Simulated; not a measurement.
# Random alloy of the zinc-blende GaP-GaAs line, x = 0.75 (64 atoms): from LDA to hybrid functionals, part 2 of 2

Aim: see how levels and forces of random alloy of the zinc-blende GaP-GaAs line, x = 0.75 (64 atoms) change from semilocal to hybrid functionals, and at what cost.

Kohn-Sham DFT, PBE, PAW (set soft_2), plane waves.

The cell: 32 Ga, 8 P and 24 As. The host structure and its lattice constant were typed by rule, without a check against the phase diagram. Only the Γ point is sampled, in a cell whose shortest periodic width is 11 Å.

So far. Step 3 (Functional HSE06): Forces differ from the reference by 12 meV/Å r.m.s., 3.8 % of their size; the pressure by -2.1 GPa and the gap by +0.94 eV. It took 6.2 min and 24 cycles; the reference's time can't be set against it, since the two runs asked for unlike analyses.

### Step 4. Functional r2SCAN (500 eV)

The meta-GGA r2SCAN uses the kinetic energy density as well as the density and its gradient. Besides, the cutoff goes from 420 to 500 eV.

This step: Kohn-Sham DFT, r2SCAN, PAW (set soft_2), plane waves.

Input file input.yaml:

```yaml
crystal:
  lattice:
    - [11.38, 0.0, 0.0]
    - [0.0, 11.38, 0.0]
    - [0.0, 0.0, 11.38]
  atoms:
    [... the 64 atom lines of step 2 ...]
kpoints:
  mp_grid: { grid: [1, 1, 1] }
hamiltonian:
  xc: r2scan
scf:
  occupations: { method: fixed }
output:
  forces: true
  stress: true
  populations: true
  dos:
    method: { smearing: { sigma: 0.08 } }
    de: 0.1
    projected: { site_lists: { As: [As], Ga: [Ga], P: [P] } }
  eigenvalues: true
```

Started as:

```bash
$ dft run input.yaml --threads 4 --pin off --max-ram 8192MiB --backend cpu --events-out ev --progress --plain --runs-dir out
```

Numbers of over 12 decimals in the logs are rounded to 6 here.

Log:

```text
[...]
Crystal: 64 atoms, lattice volume = 1473.760 Å³
Basis set: ecut = 500 eV, 37529 PW (Γ), exchange–correlation on 360×360×360 points (64 copies of the dense FFT grid, shifted against one another)
Bands: 490, of which v1, the nominal top of the filled ones, is band 408 counted from 1 (407 counted from 0)
Symmetry: 1 space group operations
[...]
k-points: 1
[...]
SCF iter   1: F=—  HF=-244134.752885 eV  |F-HF|=—  |Δ(HF+E_count)|=         —  Δρ=9.38e-3  dr2=5.37e-1  dr2_τ=1.58e-1  ethr=1.77e-3  ⟨swp⟩=5.0  Hψ=1506  notcnv=0  defer=77
[...]
SCF iter   8: F=—  HF=-244135.076532 eV  |F-HF|=—  |Δ(HF+E_count)|=   4.47e-7  Δρ=4.69e-6  dr2=8.59e-7  dr2_τ=7.79e-9  ethr=4.06e-10  ⟨swp⟩=2.0  Hψ=803  notcnv=0  defer=80
SCF iter   9: F=-244135.076532 eV  HF=-244135.076532 eV  |F-HF|=3.00e-9  |Δ(HF+E_count)|=   2.16e-7  Δρ=1.77e-6  dr2=4.98e-8  dr2_τ=5.52e-10  ethr=1.23e-11  ⟨swp⟩=12.0  Hψ=2985  notcnv=0
SCF 1 converged in 9 iterations: F = -244135.076532 eV  dr2 = 4.98e-8
[...]
SCF converged after 9 iterations
Free energy (F): -244135.076532 eV
[...]
Internal energy: -244135.076532 eV  (E = F + TS)
E sigma→0 (E₀):  -244135.076532 eV
Fermi energy:    7.173613 eV
[...]
Σ components = -244135.076532   (vs F -244135.076532, Δ=0.00e0)
--- Forces (eV/Å), atoms counted from 1 ---
  atom   1  Ga    -0.16351901     0.55940550     0.28089681
  atom   2  P      0.35100474    -0.17510859     0.36441771
  atom   3  Ga    -0.08260630    -0.09036138    -0.64695487
  atom   4  As     0.05815294    -0.15651845     0.47726765
[...]
atom  64  As     0.02068225    -0.09988551    -0.01532497
  max |Σ_I F_I| component: 1.67e-6 eV/Å
--- Stress (GPa, compression-positive) ---
       -2.535373       0.080273      -0.061680
        0.080273      -2.531105       0.122896
       -0.061680       0.122896      -2.537674
  P = ⅓ Tr σ = -2.5347 GPa (-25.347 kbar)
--- Band table (eV) ---
[...]
--- Löwdin populations: 64 sites ---
  site symbol       q [e]
     0     Ga     12.8827
     1      P      5.0756
     2     Ga     12.8813
[...]
63     As     15.0787
  spilling = 0.001716 (of n_electrons = 816.000000)
```

It took 47 s on 4 threads of Intel Xeon Platinum 8375C at 2.90GHz (Ice Lake), shared host; peak memory 4.7 GiB.

Forces differ from the reference by 12 meV/Å r.m.s., 3.8 % of their size; the pressure by -2.6 GPa and the gap by +0.49 eV. It took 47 s and 9 cycles; the reference's time can't be set against it, since the two runs asked for unlike analyses.

### Step 5. Functional LDA

LDA has no gradient correction and tends to overbind.

This step: Kohn-Sham DFT, LDA, PAW (set soft_2), plane waves.

input.yaml: that of step 4 with these lines changed.

```diff
@@ -10,3 +10,3 @@
 hamiltonian:
-  xc: r2scan
+  xc: lda
 scf:
```

Log:

```text
[...]
Crystal: 64 atoms, lattice volume = 1473.760 Å³
Basis set: ecut = 420 eV, 28671 PW (Γ)
Bands: 490, of which v1, the nominal top of the filled ones, is band 408 counted from 1 (407 counted from 0)
Symmetry: 1 space group operations
[...]
k-points: 1
[...]
SCF iter   1: F=—  HF=-239012.212050 eV  |F-HF|=—  |Δ(HF+E_count)|=         —  Δρ=3.44e-3  dr2=1.19e-1  ethr=1.77e-3  ⟨swp⟩=5.0  Hψ=1506  notcnv=0  defer=77
[...]
SCF iter   7: F=—  HF=-239012.119115 eV  |F-HF|=—  |Δ(HF+E_count)|=   9.56e-8  Δρ=4.61e-6  dr2=5.14e-7  ethr=3.40e-10  ⟨swp⟩=2.0  Hψ=821  notcnv=0  defer=77
SCF iter   8: F=-239012.119115 eV  HF=-239012.119115 eV  |F-HF|=2.78e-8  |Δ(HF+E_count)|=   9.11e-9  Δρ=1.59e-6  dr2=4.68e-8  ethr=1.23e-11  ⟨swp⟩=13.0  Hψ=2591  notcnv=0
SCF 1 converged in 8 iterations: F = -239012.119115 eV  dr2 = 4.68e-8
[...]
SCF converged after 8 iterations
Free energy (F): -239012.119115 eV
[...]
Internal energy: -239012.119115 eV  (E = F + TS)
E sigma→0 (E₀):  -239012.119115 eV
Fermi energy:    7.122485 eV
[...]
Σ components = -239012.119115   (vs F -239012.119115, Δ=0.00e0)
--- Forces (eV/Å), atoms counted from 1 ---
  atom   1  Ga    -0.15380054     0.52336708     0.26184743
  atom   2  P      0.32013369    -0.16341152     0.33501281
  atom   3  Ga    -0.08149755    -0.08244497    -0.60476302
  atom   4  As     0.05802296    -0.13866064     0.43941996
[...]
atom  64  As     0.01244970    -0.09346708    -0.01100391
  max |Σ_I F_I| component: 1.63e-5 eV/Å
--- Stress (GPa, compression-positive) ---
       -4.717575       0.068732      -0.051671
        0.068732      -4.713981       0.110612
       -0.051671       0.110612      -4.720752
  P = ⅓ Tr σ = -4.7174 GPa (-47.174 kbar)
--- Band table (eV) ---
[...]
--- Löwdin populations: 64 sites ---
  site symbol       q [e]
     0     Ga     12.9447
     1      P      5.0130
     2     Ga     12.9432
[...]
63     As     15.0232
  spilling = 0.001537 (of n_electrons = 816.000000)
```

The job ended after 16 s (4 threads; peak memory 2.1 GiB).

Forces differ from the reference by 29 meV/Å r.m.s., 9.4 % of their size; the pressure by -4.8 GPa and the gap by -0.23 eV.

### Step 6. Functional PBEsol

PBEsol restores the gradient expansion of exchange for slowly varying densities and usually gives shorter bonds in solids than PBE.

This step: Kohn-Sham DFT, PBEsol, PAW (set soft_2), plane waves.

input.yaml: that of step 5 with these lines changed.

```diff
@@ -10,3 +10,3 @@
 hamiltonian:
-  xc: lda
+  xc: pbesol
 scf:
```

Log:

```text
[...]
Crystal: 64 atoms, lattice volume = 1473.760 Å³
Basis set: ecut = 420 eV, 28671 PW (Γ), exchange–correlation on 160×160×160 points (8 copies of the dense FFT grid, shifted against one another)
Bands: 490, of which v1, the nominal top of the filled ones, is band 408 counted from 1 (407 counted from 0)
Symmetry: 1 space group operations
[...]
k-points: 1
[...]
SCF iter   1: F=—  HF=-241229.257622 eV  |F-HF|=—  |Δ(HF+E_count)|=         —  Δρ=1.42e-3  dr2=5.19e-2  ethr=1.77e-3  ⟨swp⟩=5.0  Hψ=1506  notcnv=0  defer=77
[...]
SCF iter   7: F=—  HF=-241229.188935 eV  |F-HF|=—  |Δ(HF+E_count)|=   5.50e-6  Δρ=5.23e-6  dr2=4.06e-7  ethr=3.68e-10  ⟨swp⟩=3.0  Hψ=820  notcnv=0  defer=77
SCF iter   8: F=-241229.188935 eV  HF=-241229.188935 eV  |F-HF|=5.24e-8  |Δ(HF+E_count)|=   2.03e-7  Δρ=1.66e-6  dr2=2.50e-8  ethr=1.23e-11  ⟨swp⟩=13.0  Hψ=2593  notcnv=0
SCF 1 converged in 8 iterations: F = -241229.188935 eV  dr2 = 2.50e-8
[...]
SCF converged after 8 iterations
Free energy (F): -241229.188935 eV
[...]
Internal energy: -241229.188935 eV  (E = F + TS)
E sigma→0 (E₀):  -241229.188935 eV
Fermi energy:    7.293933 eV
[...]
Σ components = -241229.188935   (vs F -241229.188935, Δ=0.00e0)
--- Forces (eV/Å), atoms counted from 1 ---
  atom   1  Ga    -0.15424070     0.54535560     0.27641808
  atom   2  P      0.33243059    -0.16682965     0.34131197
  atom   3  Ga    -0.07145947    -0.09416919    -0.63204152
  atom   4  As     0.05261257    -0.14057246     0.44976583
[...]
atom  64  As     0.00949053    -0.08883334    -0.00814767
  max |Σ_I F_I| component: 1.14e-5 eV/Å
--- Stress (GPa, compression-positive) ---
       -2.752207       0.079856      -0.062913
        0.079856      -2.748181       0.124334
       -0.062913       0.124334      -2.755098
  P = ⅓ Tr σ = -2.7518 GPa (-27.518 kbar)
--- Band table (eV) ---
[...]
--- Löwdin populations: 64 sites ---
  site symbol       q [e]
     0     Ga     12.9340
     1      P      5.0325
     2     Ga     12.9323
[...]
63     As     15.0311
  spilling = 0.001534 (of n_electrons = 816.000000)
```

Wall time 16 s (4 threads); peak memory 2.3 GiB; 59 s of CPU time.

Forces differ from the reference by 16 meV/Å r.m.s., 5.0 % of their size; the pressure by -2.8 GPa and the gap by -0.076 eV.

### Step 7. What each setting buys

Differences are against the plane-wave reference (Kohn-Sham DFT, PBE, PAW (set soft_2), plane waves), whose r.m.s. force component is 0.312 eV/Å. Times are for 4 threads of Intel Xeon Platinum 8375C at 2.90GHz (Ice Lake), shared host. The reference's time includes grids, which some other runs skip.

```
                       run  Δ force, r.m.s. (meV/Å)  share of r.m.s. force (%)  Δ pressure (GPa)  Δ gap (eV)  cycles     time  host memory (GiB)
                 reference                        -                          -                 -           -       9     20 s                2.3
          functional HSE06                     12.0                       3.84             -2.06       0.942      24  6.2 min                5.2
functional r2SCAN (500 eV)                     11.8                       3.80             -2.63       0.487       9     47 s                4.7
            functional LDA                     29.5                       9.44             -4.81      -0.235       8     16 s                2.1
         functional PBEsol                     15.7                       5.04             -2.85     -0.0759       8     16 s                2.3
```

### Step 8. What the reference run shows

The comparisons rest on this run, so its electronic structure is set out here.

Length of the force by element:

```
element  coordination  atoms  mean length of the force (eV/Å)  spread   least   most
     As           all     24                            0.424   0.178   0.088  0.897
     Ga           all     32                            0.594   0.227  0.0959   1.12
      P           all      8                            0.261   0.128   0.129  0.521
```

Löwdin charges by element (they lack the spilled electrons, 0.020 e an atom on average):

```
element  coordination  atoms  mean charge (e)  spread    least     most
     As           all     24          -0.0383  0.0039  -0.0492  -0.0324
     Ga           all     32           0.0843  0.0027   0.0797   0.0906
      P           all      8          -0.0585  0.0042  -0.0656   -0.051
```

Density of states as counts of states in windows of 1 eV (from the Fermi level), total and the larger projections:

```
from (eV)  to (eV)  total  As p  Ga p  Ga s   P p  As s
      -10       -9   14.9   0.1   3.9   0.4   0.0   4.7
       -9       -7    0.0   0.0   0.0   0.0   0.0   0.0
       -7       -6   26.0   8.7   1.6  12.8   2.5   0.2
       -6       -5   24.0   7.4   2.2   9.0   2.4   2.0
       -5       -4    3.5   1.1   0.1   1.2   0.3   0.6
       -4       -3   56.2  23.7  17.9   4.0   8.0   1.4
       -3       -2   12.3   5.8   4.2   0.0   2.2   0.0
       -2       -1   59.0  30.6  16.2   0.0  11.6   0.0
       -1        0    7.3   4.5   1.5   0.0   1.1   0.0
        0        1    8.3   2.6   1.0   2.1   0.9   1.1
        1        2   20.0   2.9   6.4   4.8   1.0   2.1
        2        3   33.4   6.2  12.1   7.9   2.3   2.1
        3        4   18.0   2.6   8.5   1.5   1.0   1.6
        4        5   40.0  10.1  15.0   4.4   3.9   0.0
```

The curve was stored every 0.10 eV, coarse against its broadening of 0.08 eV, so these counts are rough.

With fixed occupations the program's Fermi level is the highest filled level.

Between -26 and -10 eV lie 369 more states.

The stored curve holds about 576 of the 816 electrons; the rest, give or take the few that broadening carries across the Fermi level, lie in deeper levels below its range.

The levels nearest the highest filled one (over half full), pooled over k-points and spins:

```
level less the highest filled one (eV)  occupation
                                 -1.07           2
                                 -1.06           2
                                 -1.02           2
                               -0.0427           2
                               -0.0363           2
                                     0           2
                                 0.436           0
                                 0.963           0
                                 0.978           0
                                 0.985           0
                                  1.01           0
                                  1.51           0
```

Valence density in the ac plane at fractional y = 0.122, with atoms of P and As within 0.2 Å of it. It is the smooth field of the valence electrons, not physical close to the nuclei.

Ten steps, logarithmic in the rise over the least value, from '0' (0 e/Å³) to '9' (24 e/Å³), each cell a mean:
```
00000000011111110000000001112111
00000000012222210000000011355421
00000000122112210000000012599731
00000000122212210000000012488631
00000000012222110000000011234321
00000000001111100000000001111110
01111111000000000112211100000000
11222221000000000135642100000000
12210221000000001248984100000000
12221221000000001247873100000000
01222211000000000123332100000000
00111100000000000011111000000000
00000000011111110000000001111111
00000000113554210000000011355421
00000000125997310000000012589731
00000000125886310000000012488631
00000000112332110000000011233221
00000000011111100000000001111110
01111110000000000112211100000000
01222221000000001135642100000000
12211221000000001259973100000000
12221221000000001247863100000000
11222211000000000123321100000000
01111110000000000011111000000000
```
Columns run along a (11.4 Å), rows up along c (11.4 Å). Atoms in or near the plane, at fractional coordinates: P at (0.12, 0.12), As at (0.37, 0.37), P at (0.12, 0.63), P at (0.38, 0.87), As at (0.63, 0.13), As at (0.88, 0.37), As at (0.63, 0.63), As at (0.87, 0.87).

Electrostatic potential energy in the ac plane at fractional y = 0.122, with atoms of P and As within 0.2 Å of it. With pseudopotentials it is smooth inside the atoms' cores, unlike the true potential.

Ten even steps from '0' (-31 eV) to '9' (11 eV), each cell a mean:
```
99999999999888999999999999887899
99999999986213799999999998666579
99999999972000489999999996699858
99999999983000589999999997589758
99999999997545899999999998755679
99999999999999999999999999998999
99988899999999999987778999999999
98521379999999999856756899999999
97100048999999999759995899999999
97200059999999999758975899999999
99754689999999999976567999999999
99999999999999999999999999999999
99999999998878999999999999887899
99999999985665799999999998666569
99999999966998589999999997599858
99999999975897589999999997589758
99999999986556899999999998755679
99999999999889999999999999998999
99988999999999999987788999999999
98622479999999999856656899999999
97100058999999999759985899999999
97200058999999999758975899999999
98743689999999999976568999999999
99999999999999999999999999999999
```
Columns run along a (11.4 Å; values clipped at the 3rd and 97th percentile), rows up along c (11.4 Å). Atoms in or near the plane, at fractional coordinates: P at (0.12, 0.12), As at (0.37, 0.37), P at (0.12, 0.63), P at (0.38, 0.87), As at (0.63, 0.13), As at (0.88, 0.37), As at (0.63, 0.63), As at (0.87, 0.87).

Mean Löwdin charges: As -0.04, Ga +0.08, P -0.06 e. Charges this small depend on the projection, at times even in sign. The largest share in the top eV of filled states is As p (63 % of the projected weight), and in the lowest eV of empty states Ga s (40 % of the projected weight).

### Step 9. Structure statistics

Bonds and neighbours are counted at the geometry of the runs.

Density 4.82 g/cm³, 23.03 Å³ an atom.

Pair distribution functions g(r), in bins of 0.2 Å:

```
r (Å)  total  Ga-Ga  Ga-As   Ga-P  As-As   As-P    P-P
 2.30   0.10   0.00   0.27   0.00   0.00   0.00   0.00
 2.50   5.95   0.00  11.81  12.07   0.00   0.00   0.00
 2.70   0.00   0.00   0.00   0.00   0.00   0.00   0.00
 2.90   0.00   0.00   0.00   0.00   0.00   0.00   0.00
 3.10   0.00   0.00   0.00   0.00   0.00   0.00   0.00
 3.30   0.00   0.00   0.00   0.00   0.00   0.00   0.00
 3.50   0.00   0.00   0.00   0.00   0.00   0.00   0.00
 3.70   0.00   0.00   0.00   0.00   0.00   0.00   0.00
 3.90   1.34   2.68   0.00   0.00   2.45   3.48   0.00
 4.10   5.45  10.90   0.00   0.00  10.85  10.85  11.25
 4.30   0.00   0.00   0.00   0.00   0.00   0.00   0.00
 4.50   0.00   0.00   0.00   0.00   0.00   0.00   0.00
 4.70   4.93   0.00   9.86   9.88   0.00   0.00   0.00
 4.90   0.01   0.00   0.03   0.00   0.00   0.00   0.00
 5.10   0.00   0.00   0.00   0.00   0.00   0.00   0.00
 5.30   0.00   0.00   0.00   0.00   0.00   0.00   0.00
 5.50   0.00   0.00   0.00   0.00   0.00   0.00   0.00
 5.70   1.70   3.40   0.00   0.00   3.40   3.40   3.41
 5.90   0.00   0.00   0.00   0.00   0.00   0.00   0.00
 6.10   1.43   0.00   2.88   2.77   0.00   0.00   0.00
 6.30   1.43   0.00   2.83   2.95   0.00   0.00   0.00
 6.50   0.00   0.00   0.00   0.00   0.00   0.00   0.00
 6.70   0.00   0.00   0.00   0.00   0.00   0.00   0.00
 6.90   4.04   8.12   0.00   0.00   8.29   7.51   8.70
 7.10   0.49   0.93   0.00   0.00   0.82   1.30   1.11
 7.30   1.72   0.00   3.48   3.25   0.00   0.00   0.00
 7.50   0.97   0.00   1.89   2.12   0.00   0.00   0.00
 7.70   0.00   0.00   0.00   0.00   0.00   0.00   0.00
```

Bonds by pair of elements; cutoffs follow the first minimum of g(r), held within bounds set by covalent radii, and pairs that aren't listed don't count as bonded:

```
pair A-B  cutoff (Å)  bonds  mean length (Å)  spread (Å)  shortest (Å)  B about A  A about B
   Ga-As        2.93     96             2.46       0.028          2.37          3          4
    Ga-P        2.93     32             2.46       0.023          2.43          1          4
```

How many atoms have how many bonded neighbours:

```
element  mean   4
     As     4  24
     Ga     4  32
      P     4   8
```

Rings of the network by King's shortest-path rule, up to 12 atoms, one path for each pair of neighbours; H, halogens, alkali and alkaline-earth atoms are left out, and the last column divides by all other atoms, bonded or not:

```
ring size (atoms)  rings  per network atom
                6    126              1.97
```

For some of the pairs, g(r) has its first main peak near 4.02 Å (Ga-Ga), 2.46 Å (Ga-As), 2.47 Å (Ga-P), 4.03 Å (As-As), 4.02 Å (As-P) and 4.04 Å (P-P). With the cutoffs above, all As atoms have 4, all Ga atoms have 4 and all P atoms have 4 bonded neighbours. All rings counted have 6 atoms.

Local excerpt of 10 atoms (numbers count through the whole input) about P52, one of the 8 P atoms; x, y, z are measured from there.

```
atom      x      y      z  distance (Å)  bonds  Löwdin charge (e)     Fx     Fy  Fz (eV/Å)
 P52   0.00   0.00   0.00          0.00      4              -0.07  -0.40  -0.12      -0.01
Ga37   1.37   1.41  -1.45          2.45      4               0.08  -0.12  -0.31       0.68
Ga63   1.39  -1.43   1.43          2.45      4               0.08  -0.13   0.48      -0.47
Ga41  -1.47   1.40   1.45          2.49      4               0.08   0.39  -0.17      -0.60
Ga51  -1.47  -1.48  -1.40          2.51      4               0.09   0.83   0.49      -0.21
As56   2.80   0.01  -2.84          3.99      4              -0.04   0.20  -0.14      -0.09
As54   2.78  -2.86  -0.02          3.99      4              -0.04   0.20   0.17       0.26
As58  -0.03  -2.80   2.84          3.99      4              -0.04  -0.27  -0.46       0.06
As34  -0.03   2.83  -2.82          3.99      4              -0.03  -0.32   0.07      -0.39
As64   2.80   0.01   2.85          4.00      4              -0.04   0.01  -0.09      -0.01
```

The column of bonds counts only the pairs Ga-As within 2.93 Å, Ga-P within 2.93 Å; other neighbours, such as metal atoms beside each other in a compound, aren't counted, and periodic images can show an atom twice.

### Step 10. What came out

```json
{
 "free energy per atom": "-3807.2823 eV/atom",
 "density": "4.819 g/cm³",
 "pressure": "0.09462 GPa",
 "r.m.s. force component": "0.3119 eV/Å",
 "gap (highest filled to lowest empty level)": "0.436 eV",
 "wall time of the 5 DFT runs": "7.8 min"
}
```

**Reading.** In order of size, the gap is 0.201 eV (LDA), 0.360 eV (PBEsol), 0.436 eV (PBE), 0.923 eV (r2SCAN) and 1.38 eV (HSE06). Among the changes of functional, dispersion, potentials or spin set against this reference, functional LDA moves the forces most, by 29 meV/Å r.m.s. (9.4 %). The gap changes by +0.94 eV with HSE06.

Filled and empty levels are parted by 0.436 eV at Γ alone; the mesh holds the band edges only if they fold onto it, so the gap at this level can be narrower or closed, while semilocal functionals tend to narrow gaps against experiment. With the cutoffs above, all As atoms have 4, all Ga atoms have 4 and all P atoms have 4 bonded neighbours.

**Limits.** The geometry was built by rule, was displaced at random and isn't relaxed at this level: its force components are 0.31 eV/Å r.m.s.

[Logs are printed without paths, hosts, clocks, repeated set-up lines and the standing remarks that a program may print on its own settings, such as how far it seeks lower states.]

[Hosts, paths, dates, database ids (printed as entryN), source tags and the programs' standing remarks are cut or masked in the printed files.]
